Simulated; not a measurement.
# Offsets and T(E) for GaN/AlN

Is the second crystal in GaN/AlN a barrier for electrons, for holes, or both? The lead is GaN zinc blende(111) and the layer set into it AlN zinc blende(111), on a common net of side 3.217 Å (+0.0 % and +3.4 % against typed lattice constants near PBE's). Layer spacings come from each crystal relaxed along the normal on that net, and the joins take bond lengths estimated from both crystals. The first steps treat the bulk crystals alone. PBEsol has lattice constants of its own, so the true strain differs. A measured valence offset exists (0.60 eV, GaN higher) and is compared at the end.

Main program and level: unnamed code; PBEsol DFT, plane waves, PAW files, in the first sound run; inputs show where later runs differ.

## (1) Set-up

It takes space group R3m (No. 160, trigonal). Conventional cell: a = 3.217 Å, b = 3.217 Å, c = 7.440 Å, α = 90.00°, β = 90.00°, γ = 120.00°. Nearest to Al lie 4 N at 1.86 to 1.96 Å. Nearest to N lie 4 Al at 1.86 to 1.96 Å. Farther neighbours and most contacts between anions are not listed.

Coordinates:

```cif
data_structure
_symmetry_space_group_name_H-M 'R3m:H'
_symmetry_Int_Tables_number 160
_cell_length_a 3.2170
_cell_length_b 3.2170
_cell_length_c 7.4397
_cell_angle_alpha 90.000
_cell_angle_beta 90.000
_cell_angle_gamma 120.000
_cell_volume 66.68
loop_
_atom_site_label
_atom_site_type_symbol
_atom_site_symmetry_multiplicity
_atom_site_Wyckoff_symbol
_atom_site_fract_x
_atom_site_fract_y
_atom_site_fract_z
_atom_site_occupancy
Al1 Al 3 a 0.00000 0.00000 0.00000 1
N1 N 3 a 0.33333 0.66667 0.41667 1
```

## (2) Relaxing along the normal, strain 0.034, crystal AlN zinc blende(111)

The crystal is held to the common net and relaxed along the normal.

input.yaml

```yaml
crystal:
  lattice:
    - [3.217, 0.0, 0.0]
    - [-1.6085, 2.786003724, 0.0]
    - [0.0, 0.0, 7.4397340888]
  atoms:
    - { symbol: Al, position: [0.0, 0.0, 0.0] }
    - { symbol: "N", position: [0.0, 0.0, 0.25] }
    - { symbol: Al, position: [0.3333333333, 0.6666666667, 0.3333333333] }
    - { symbol: "N", position: [0.3333333333, 0.6666666667, 0.5833333333] }
    - { symbol: Al, position: [0.6666666667, 0.3333333333, 0.6666666667] }
    - { symbol: "N", position: [0.6666666667, 0.3333333333, 0.9166666667] }
kpoints:
  mp_grid: { grid: [8, 8, 4] }
scf:
  occupations: { method: fixed }
  max_iter: 120
hamiltonian:
  xc: pbesol
output: {}
relax:
  f_tol: 0.01
  max_steps: 40
  cell: { fix: [a, b, angles] }
```

On the command line:

```console
$ dft run input.yaml --threads 4 --pin off --max-ram 10240MiB --backend cpu --events-out ev --progress --plain --runs-dir out
```

Numbers of over 12 decimals in the logs are rounded to 6 here.

Log:

```text
Engine: dft, x86_64-unknown-linux-gnu
Pseudopotentials: kind: paw
Pseudopotential: Al, paw, valence charge 3, recommended cutoff 420 eV (normal), Al.paw
Pseudopotential: N, paw, valence charge 5, recommended cutoff 420 eV (normal), N.paw
Functional definition: PBEsol
  exchange = pbesol_x
  correlation = pbesol_c
Crystal: 6 atoms, lattice volume = 66.679 Å³
Basis set: ecut = 420 eV, 1345 PW (Γ), exchange–correlation on 48×48×100 points (8 copies of the dense FFT grid, shifted against one another)
Bands: 18, of which v1, the nominal top of the filled ones, is band 12 counted from 1 (11 counted from 0)
Symmetry: 18 space group operations
Space group: R3m (ITA 160), of the structure as read, at distance tolerance 4.1e-5 Å
k-points: 35 of 256 (time reversal used)
Non-local potential: Al, projectors of the file, l = 0: 2, l = 1: 2, l = 2: 1
Non-local potential: N, projectors of the file, l = 0: 2, l = 1: 2, l = 2: 1
PAW form: soft (Blöchl's): semilocal exchange-correlation on the pseudo side does not see the compensation charge
PAW frozen core: Al, regenerated for the run's functional, and the local potential with it (the file was generated under x = pbe(κ = 0.804, μ = 0.219515), c = pbe(β = 0.066725))
PAW frozen core: N, regenerated for the run's functional, and the local potential with it (the file was generated under x = pbe(κ = 0.804, μ = 0.219515), c = pbe(β = 0.066725))
PAW one-centre angular grid: Al, 110 points (default); XC on 64 Gauss nodes
PAW one-centre angular grid: N, 110 points (default); XC on 64 Gauss nodes
Initial density: superposition of atomic densities (neutral atoms: chi_scale 0, normalization atom), corrected by the library's trained network
Initial wavefunctions: pseudopotential atomic-orbital guess
Functional: x = pbesol(κ = 0.804, μ = 0.123457), c = pbesol(β = 0.046)
SCF iter   1: F=—  HF=-2717.456337 eV  |F-HF|=—  |Δ(HF+E_count)|=         —  Δρ=9.78e-3  dr2=6.93e-2  ethr=1.77e-3  ⟨swp⟩=4.8  Hψ=3008  notcnv=0  defer=130
preconditioner: auto → none  [insulator: Δε(μ)=2.825 eV  Ē_g=12.489 eV  n_scr=10 (ndim 8)  ℏωp=22.3 eV  f_vac=0.000  ε∞_Penn≈4.2]
SCF iter   2: F=—  HF=-2717.440373 eV  |F-HF|=—  |Δ(HF+E_count)|=   1.60e-2  Δρ=4.58e-3  dr2=1.16e-2  ethr=2.89e-4  ⟨swp⟩=2.5  Hψ=1332  notcnv=0  defer=135
SCF iter   3: F=—  HF=-2717.436895 eV  |F-HF|=—  |Δ(HF+E_count)|=   3.48e-3  Δρ=6.05e-4  dr2=1.66e-4  ethr=4.83e-5  ⟨swp⟩=2.0  Hψ=971  notcnv=0  defer=100
automatic band count: iteration 3 solves 17 bands in place of 18: the levels show a gap, and the empty bands left out lie too high to hold charge; the band table lists the bands solved (type scf.n_extra_bands for more)
SCF iter   4: F=—  HF=-2717.436883 eV  |F-HF|=—  |Δ(HF+E_count)|=   1.21e-5  Δρ=7.32e-5  dr2=1.34e-6  ethr=6.93e-7  ⟨swp⟩=2.6  Hψ=1019  notcnv=0  defer=86
SCF iter   5: F=—  HF=-2717.436863 eV  |F-HF|=—  |Δ(HF+E_count)|=   1.98e-5  Δρ=1.47e-5  dr2=5.84e-8  ethr=5.60e-9  ⟨swp⟩=2.0  Hψ=986  notcnv=0  defer=27
SCF iter   6: F=-2717.436863 eV  HF=-2717.436863 eV  |F-HF|=1.09e-11  |Δ(HF+E_count)|=   1.84e-8  Δρ=9.60e-7  dr2=3.19e-10  ethr=2.43e-10  ⟨swp⟩=2.0  Hψ=2127  notcnv=0
SCF 1 converged in 6 iterations: F = -2717.436863 eV  dr2 = 3.19e-10
  greatest PAW one-centre occupation: 0.783 electrons in one spin orbital (limit 2), on the N atom at site 5 (counted from 0), in its partial waves of l = 0
relax step   1: F+E_penalty+E_count = -2717.43686307 eV  Δ(F+E_penalty+E_count) = +0.000e0 eV  max|allowed force component| = 5.467e-1 eV/Å  Δτ_max = 0.0000 Å  P = -9.569 GPa  Ω = 66.679 Å³  fix = [a, b, alpha, beta, gamma]  reactions: a -17.054, b -17.054 GPa  (6 SCF iters, dr2 threshold 1.00e-7 eV, accepted)
Crystal: 6 atoms, lattice volume = 66.803 Å³
Initial density: handed on by an earlier stage of this run
Initial wavefunctions: those handed on with the density
iter 1 solved again at ethr=3.44e-6 eV; its pass at ethr=3.10e-3 eV (dr2=8.25e-4 eV) is discarded
SCF iter   1: F=—  HF=-2717.452691 eV  |F-HF|=—  |Δ(HF+E_count)|=         —  Δρ=1.23e-3  dr2=9.69e-4  ethr=3.44e-6  ⟨swp⟩=2.8  Hψ=2816  notcnv=0  defer=30
automatic band count: iteration 1 solves 15 bands in place of 18: the levels show a gap, and the empty bands left out lie too high to hold charge; the band table lists the bands solved (type scf.n_extra_bands for more)
preconditioner: auto → none  [insulator: Δε(μ)=2.928 eV  Ē_g=10.841 eV  n_scr=10 (ndim 8)  ℏωp=22.3 eV  f_vac=0.000  ε∞_Penn≈5.2]
SCF iter   2: F=—  HF=-2717.452340 eV  |F-HF|=—  |Δ(HF+E_count)|=   3.51e-4  Δρ=4.49e-4  dr2=9.81e-5  ethr=3.44e-6  ⟨swp⟩=2.0  Hψ=972  notcnv=0  defer=30
SCF iter   3: F=—  HF=-2717.452291 eV  |F-HF|=—  |Δ(HF+E_count)|=   4.87e-5  Δρ=1.93e-4  dr2=2.03e-5  ethr=4.09e-7  ⟨swp⟩=2.0  Hψ=909  notcnv=0
SCF iter   4: F=-2717.452286 eV  HF=-2717.452286 eV  |F-HF|=3.53e-8  |Δ(HF+E_count)|=   4.92e-6  Δρ=4.47e-5  dr2=5.00e-7  ethr=2.50e-9  ⟨swp⟩=3.0  Hψ=2314  notcnv=0
SCF 2 converged in 4 iterations: F = -2717.452286 eV  dr2 = 5.00e-7
relax step   2: F+E_penalty+E_count = -2717.45228636 eV  Δ(F+E_penalty+E_count) = -1.542e-2 eV  max|allowed force component| = 3.791e-1 eV/Å  Δτ_max = 0.0045 Å  P = -10.116 GPa  Ω = 66.803 Å³  energy of the carried Pulay correction = -3.739e-4 eV  fix = [a, b, alpha, beta, gamma]  reactions: a -16.938, b -16.938 GPa  (4 SCF iters, dr2 threshold 6.00e-7 eV, accepted)
Crystal: 6 atoms, lattice volume = 66.920 Å³
iter 1 solved again at ethr=1.38e-5 eV; its pass at ethr=3.10e-3 eV (dr2=3.32e-3 eV) is discarded
SCF iter   1: F=—  HF=-2717.468759 eV  |F-HF|=—  |Δ(HF+E_count)|=         —  Δρ=2.43e-3  dr2=3.83e-3  ethr=1.38e-5  ⟨swp⟩=2.5  Hψ=2793  notcnv=0  defer=21
automatic band count: iteration 1 solves 15 bands in place of 18: the levels show a gap, and the empty bands left out lie too high to hold charge; the band table lists the bands solved (type scf.n_extra_bands for more)
preconditioner: auto → none  [insulator: Δε(μ)=2.845 eV  Ē_g=10.820 eV  n_scr=10 (ndim 8)  ℏωp=22.2 eV  f_vac=0.000  ε∞_Penn≈5.2]
SCF iter   2: F=—  HF=-2717.467346 eV  |F-HF|=—  |Δ(HF+E_count)|=   1.41e-3  Δρ=8.46e-4  dr2=3.50e-4  ethr=1.38e-5  ⟨swp⟩=2.2  Hψ=944  notcnv=0  defer=30
SCF iter   3: F=—  HF=-2717.467247 eV  |F-HF|=—  |Δ(HF+E_count)|=   9.94e-5  Δρ=3.96e-4  dr2=8.95e-5  ethr=1.46e-6  ⟨swp⟩=2.0  Hψ=902  notcnv=0  defer=23
SCF iter   4: F=—  HF=-2717.467225 eV  |F-HF|=—  |Δ(HF+E_count)|=   2.19e-5  Δρ=1.06e-4  dr2=3.34e-6  ethr=3.73e-7  ⟨swp⟩=2.0  Hψ=882  notcnv=0  defer=3
SCF iter   5: F=-2717.467225 eV  HF=-2717.467225 eV  |F-HF|=1.69e-8  |Δ(HF+E_count)|=   1.22e-7  Δρ=1.02e-5  dr2=3.34e-8  ethr=2.50e-9  ⟨swp⟩=4.0  Hψ=1895  notcnv=0
SCF 3 converged in 5 iterations: F = -2717.467225 eV  dr2 = 3.34e-8
  greatest PAW one-centre occupation: 0.782 electrons in one spin orbital (limit 2), on the N atom at site 5 (counted from 0), in its partial waves of l = 0
relax step   3: F+E_penalty+E_count = -2717.46722488 eV  Δ(F+E_penalty+E_count) = -1.494e-2 eV  max|allowed force component| = 2.793e-2 eV/Å  Δτ_max = 0.0115 Å  P = -10.821 GPa  Ω = 66.920 Å³  energy of the carried Pulay correction = -7.278e-4 eV  fix = [a, b, alpha, beta, gamma]  reactions: a -16.528, b -16.528 GPa  (5 SCF iters, dr2 threshold 6.00e-7 eV, accepted)
[...]
relax step   4: F+E_penalty+E_count = -2717.46718178 eV  Δ(F+E_penalty+E_count) = +4.310e-5 eV  max|allowed force component| = 5.490e-4 eV/Å  Δτ_max = 0.0006 Å  P = -11.033 GPa  Ω = 66.995 Å³  energy of the carried Pulay correction = -9.555e-4 eV  fix = [a, b, alpha, beta, gamma]  reactions: a -16.544, b -16.544 GPa  (4 SCF iters, dr2 threshold 6.00e-7 eV, accepted)
Initial wavefunctions: pseudopotential atomic-orbital guess (no wavefunctions were taken with the density)
iter 1 solved again at ethr=1.46e-8 eV; its pass at ethr=3.10e-3 eV (dr2=3.49e-6 eV) is discarded
SCF iter   1: F=—  HF=-2717.468285 eV  |F-HF|=—  |Δ(HF+E_count)|=         —  Δρ=4.01e-5  dr2=3.43e-7  ethr=1.46e-8  ⟨swp⟩=3.1  Hψ=4717  notcnv=0  defer=135
preconditioner: auto → none  [insulator: Δε(μ)=2.864 eV  Ē_g=12.512 eV  n_scr=10 (ndim 8)  ℏωp=22.2 eV  f_vac=0.000  ε∞_Penn≈4.2]
SCF iter   2: F=—  HF=-2717.468254 eV  |F-HF|=—  |Δ(HF+E_count)|=   3.13e-5  Δρ=1.90e-5  dr2=5.25e-8  ethr=1.43e-9  ⟨swp⟩=2.0  Hψ=992  notcnv=0  defer=110
SCF iter   3: F=—  HF=-2717.468254 eV  |F-HF|=—  |Δ(HF+E_count)|=   6.04e-8  Δρ=5.11e-6  dr2=1.50e-8  ethr=2.19e-10  ⟨swp⟩=2.0  Hψ=991  notcnv=0  defer=110
SCF iter   4: F=—  HF=-2717.468254 eV  |F-HF|=—  |Δ(HF+E_count)|=   2.76e-9  Δρ=1.16e-6  dr2=2.31e-10  ethr=6.27e-11  ⟨swp⟩=2.0  Hψ=898  notcnv=0  defer=110
SCF iter   5: F=-2717.468254 eV  HF=-2717.468254 eV  |F-HF|=2.41e-11  |Δ(HF+E_count)|=  3.83e-10  Δρ=2.61e-7  dr2=9.91e-12  ethr=1.00e-12  ⟨swp⟩=4.0  Hψ=2025  notcnv=0
SCF 5 converged in 5 iterations: F = -2717.468254 eV  dr2 = 9.91e-12
relax step   5: F+E_penalty+E_count = -2717.46825366 eV  Δ(F+E_penalty+E_count) = -1.072e-3 eV  max|allowed force component| = 6.548e-4 eV/Å  Δτ_max = 0.0000 Å  P = -11.005 GPa  Ω = 66.995 Å³  fix = [a, b, alpha, beta, gamma]  reactions: a -16.531, b -16.531 GPa  stress off target by 4.79e-2 GPa on what of the cell is left free  SCF on the basis re-selected at this cell (its energy is not comparable with the rows above)  (5 SCF iters)
basis re-selected at this cell: Δ(F+E_penalty+E_count) = -1.072e-3 eV, ΔP = +0.028 GPa vs the last step (what re-selecting the basis moved, of the pressure what is left beyond the Pulay correction that the steps carried, after the strain that the cell walked since its last selection, with what the two solves' SCF thresholds leave and, on support functions, any second-order correction that the steps lacked; it is no m [...]
SCF converged after 5 iterations
Free energy (F): -2717.468254 eV
Harris-Foulkes:  -2717.468254 eV  (|F-HF|=2.41e-11)
Internal energy: -2717.468254 eV  (E = F + TS)
E sigma→0 (E₀):  -2717.468254 eV
Fermi energy:    6.425863 eV
--- Per-component energies (eV) ---
  E_band       = 29.929940
  E_kinetic    = 467.470203
  E_local      = -683.942697  (includes V_loc(G=0)·N_el)
  E_nonlocal   = 165.391103
  E_hartree    = 234.224858
  E_xc         = -299.341285
  E_vxc        = -318.910608  (∫ρ·V_xc dr)
  E_paw        = -1731.928826  (= ΣΔE_a)
  E_vpaw       = -68.528037  (= ΣTr[D̂ρ^β])
  E_aug_tail   = 0.000281  (compensation charges beyond the density's cutoff)
  E_ewald      = -869.483605
  E_core_change = 0.141714  (= ΣΔE_core)
  E_smearing   = -0.000000  (= −TS)
  E_closure    = 0.000000  (closes the sum)
  Σ components = -2717.468254   (vs F -2717.468254, Δ=0.00e0)
--- Forces (eV/Å), atoms counted from 1 ---
  atom   1  Al     0.00000000     0.00000000     0.00065465
  atom   2  N      0.00000000    -0.00000000    -0.00065491
  atom   3  Al     0.00000000     0.00000000     0.00065465
  atom   4  N      0.00000000    -0.00000000    -0.00065491
  atom   5  Al     0.00000000     0.00000000     0.00065465
  atom   6  N      0.00000000    -0.00000000    -0.00065491
  max |Σ_I F_I| component: 7.96e-7 eV/Å
--- Stress (GPa, compression-positive) ---
      -16.531223       0.000000      -0.000000
        0.000000     -16.531223       0.000000
       -0.000000       0.000000       0.047866
  P = ⅓ Tr σ = -11.0049 GPa (-110.049 kbar)
--- Relaxed structure (4 steps of the walk, 4 accepted, 1 SCFs on fresh bases) ---
  F+E_penalty+E_count = -2717.46825366 eV   max|allowed force component| = 6.548e-4 eV/Å   (the final SCF, on the basis selected at the relaxed cell)
  cell:  # Å, volume = 66.9949 Å³
    - [3.217000, 0, 0]
    - [-1.608500, 2.786004, 0]
    - [0, 0, 7.474966]
  atoms:
    - { symbol: Al, position: [-6.595814256515936e-19, 0, -0.00222476] }
    - { symbol: N, position: [6.595814256515936e-19, 0, 0.252225] }
    - { symbol: Al, position: [0.333333, 0.666667, 0.331109] }
    - { symbol: N, position: [0.333333, 0.666667, 0.585558] }
    - { symbol: Al, position: [0.666667, 0.333333, 0.664442] }
    - { symbol: N, position: [0.666667, 0.333333, 0.918891] }
```

Elapsed: 4.5 s, on 4 threads of Intel Xeon Platinum 8488C (Sapphire Rapids), shared host; peak memory 0.46 GiB; 12 s of CPU time.

Step by step:

```
step  energy less that of the first step (eV)  largest force component (eV/Å)  pressure (GPa)  volume (Å³)
   1                                   0.0000                          0.5467           -9.57        66.68
   2                                  -0.0154                          0.3791          -10.12        66.80
   3                                  -0.0304                          0.0279          -10.82        66.92
   4                                  -0.0303                          0.0005          -11.03        66.99
  5*                                  -0.0314                          0.0007          -11.00        66.99
```

Relaxation steps marked * repeat the geometry before them on a plane-wave basis chosen anew for their cell, so energy and pressure can jump there.

The run keeps the 18 symmetry operations that it works with, so distortions that break them were not tested.

| conventional cell, symmetrised | before | after | change |
| --- | --- | --- | --- |
| a (Å) | 3.217 | 3.217 | +0.0 % |
| b (Å) | 3.217 | 3.217 | +0.0 % |
| c (Å) | 7.440 | 7.475 | +0.5 % |
| volume (Å³/atom) | 11.11 | 11.17 | +0.5 % |

The atoms that moved most (Å, as changes of fractional coordinates times the final cell):

| atom | dx | dy | dz | length |
| --- | --- | --- | --- | --- |
| N4 | 0.000 | 0.000 | 0.017 | 0.017 |
| Al3 | 0.000 | 0.000 | -0.017 | 0.017 |
| Al1 | 0.000 | 0.000 | -0.017 | 0.017 |
| Al5 | 0.000 | 0.000 | -0.017 | 0.017 |
| N2 | 0.000 | 0.000 | 0.017 | 0.017 |
| N6 | 0.000 | 0.000 | 0.017 | 0.017 |

Final coordinates:

```xyz
6
Lattice="3.2170 0.0000 0.0000 -1.6085 2.7860 0.0000 0.0000 0.0000 7.4750" Properties=species:S:1:pos:R:3 pbc="T T T"
Al    0.0000    0.0000   -0.0166
N     0.0000    0.0000    1.8854
Al    0.0000    1.8573    2.4750
N     0.0000    1.8573    4.3770
Al    1.6085    0.9287    4.9667
N     1.6085    0.9287    6.8687
```

This step gave:

| Quantity | Value |
| --- | --- |
| free energy | -2717.4683 eV |
| Fermi energy | 6.426 eV |
| pressure | -11.00 GPa |

The relaxation ends with a largest force component of 6.5e-4 eV/Å.

## (3) The bulk crystal and its band edges, strain 0.034, crystal AlN zinc blende(111)

The band edges of this cell are searched, off the mesh as well.

input.yaml

```yaml
crystal:
  lattice:
    - [3.217, 0.0, 0.0]
    - [-1.6085, 2.786003724, 0.0]
    - [0.0, 0.0, 7.4749664082]
  atoms:
    - { symbol: Al, position: [0.0, 0.0, -0.0022247564] }
    - { symbol: "N", position: [0.0, 0.0, 0.2522247564] }
    - { symbol: Al, position: [0.3333333333, 0.6666666667, 0.3311085769] }
    - { symbol: "N", position: [0.3333333333, 0.6666666667, 0.5855580897] }
    - { symbol: Al, position: [0.6666666667, 0.3333333333, 0.6644419103] }
    - { symbol: "N", position: [0.6666666667, 0.3333333333, 0.9188914231] }
kpoints:
  mp_grid: { grid: [12, 12, 4] }
  band_path: { path: [VBM, CBM], npoints: 24 }
scf:
  occupations: { method: fixed }
  max_iter: 120
hamiltonian:
  xc: pbesol
output:
  eigenvalues: true
checkpoint:
  write: AlN.run
  compress: false
  write_wavefunctions: false
```

Log:

```text
[...]
Crystal: 6 atoms, lattice volume = 66.995 Å³
Basis set: ecut = 420 eV, 1345 PW (Γ)
Bands: 18, of which v1, the nominal top of the filled ones, is band 12 counted from 1 (11 counted from 0)
Symmetry: 18 space group operations
[...]
k-points: 69 of 576 (time reversal used)
[...]
SCF iter   1: F=—  HF=-2717.488025 eV  |F-HF|=—  |Δ(HF+E_count)|=         —  Δρ=9.80e-3  dr2=7.03e-2  ethr=1.77e-3  ⟨swp⟩=4.7  Hψ=5924  notcnv=0  defer=256
[...]
SCF iter   6: F=-2717.468379 eV  HF=-2717.468379 eV  |F-HF|=6.32e-11  |Δ(HF+E_count)|=   1.86e-8  Δρ=7.68e-7  dr2=1.83e-10  ethr=2.62e-10  ⟨swp⟩=6.2  Hψ=5783  notcnv=0
SCF 1 converged in 6 iterations: F = -2717.468379 eV  dr2 = 1.83e-10
[...]
NSCF: frozen V_eff on 34 k-points
[...]
SCF converged after 6 iterations
Free energy (F): -2717.468379 eV
[...]
Internal energy: -2717.468379 eV  (E = F + TS)
E sigma→0 (E₀):  -2717.468379 eV
Fermi energy:    6.425763 eV
[...]
--- Band table (eV; the first three rows and the last of 69) ---
  k-point 0: bands = [... 8 lower, 5.6020, 6.0567, 6.0567, 6.4258, 9.6292, 12.1885, 12.1885, 16.1157, ... 2 higher]
  k-point 1: bands = [... 8 lower, 5.7415, 5.8231, 6.0109, 6.0109, 10.1237, 11.7444, 12.3920, 15.6393, ... 2 higher]
  k-point 2: bands = [... 8 lower, 5.8924, 5.8924, 5.8924, 5.8924, 11.0076, 11.0076, 12.4483, 15.4689, ... 2 higher]
  k-point 68: bands = [... 8 lower, 3.4275, 4.6828, 4.6828, 4.6828, 12.4348, 12.4348, 12.4348, 15.8786, ... 2 higher]
```

Elapsed: 5 s, on 4 threads; peak memory 0.46 GiB.

The column dr2 measures how far the density is from self-consistency, as an energy; F and HF (Harris–Foulkes) agree once it is small.

This step gave:

```
free energy         : -2717.4684 eV
gap on the k-mesh   : 2.865 eV
gap on path         : 2.865 eV, by band count; negative where bands overlap
edge places on path : 0, 1.128 1/A along the path
```

The electronic bands at the labelled points (eV, zero at the Fermi level (highest filled level under fixed occupations); v1 is the highest filled band, c1 the lowest empty one):

```
  point     v4     v3     v2     v1    c1    c2    c3    c4
    VBM  -0.82  -0.37  -0.37   0.00  3.20  5.76  5.76  9.69
halfway  -1.68  -0.89  -0.79  -0.42  4.87  5.50  7.04  8.03
    CBM  -1.67  -1.67  -1.17  -1.17  2.86  6.45  6.45  7.86
```

The searched edges give 2.86 eV, as on the mesh.

(Part 1 of 5 ends here.)

[Logs are printed without paths, hosts, clocks, repeated set-up lines and the standing remarks that a program may print on its own settings, such as how far it seeks lower states.]

[Hosts, paths, dates, database ids (printed as entryN), source tags and the programs' standing remarks are cut or masked in the printed files.]
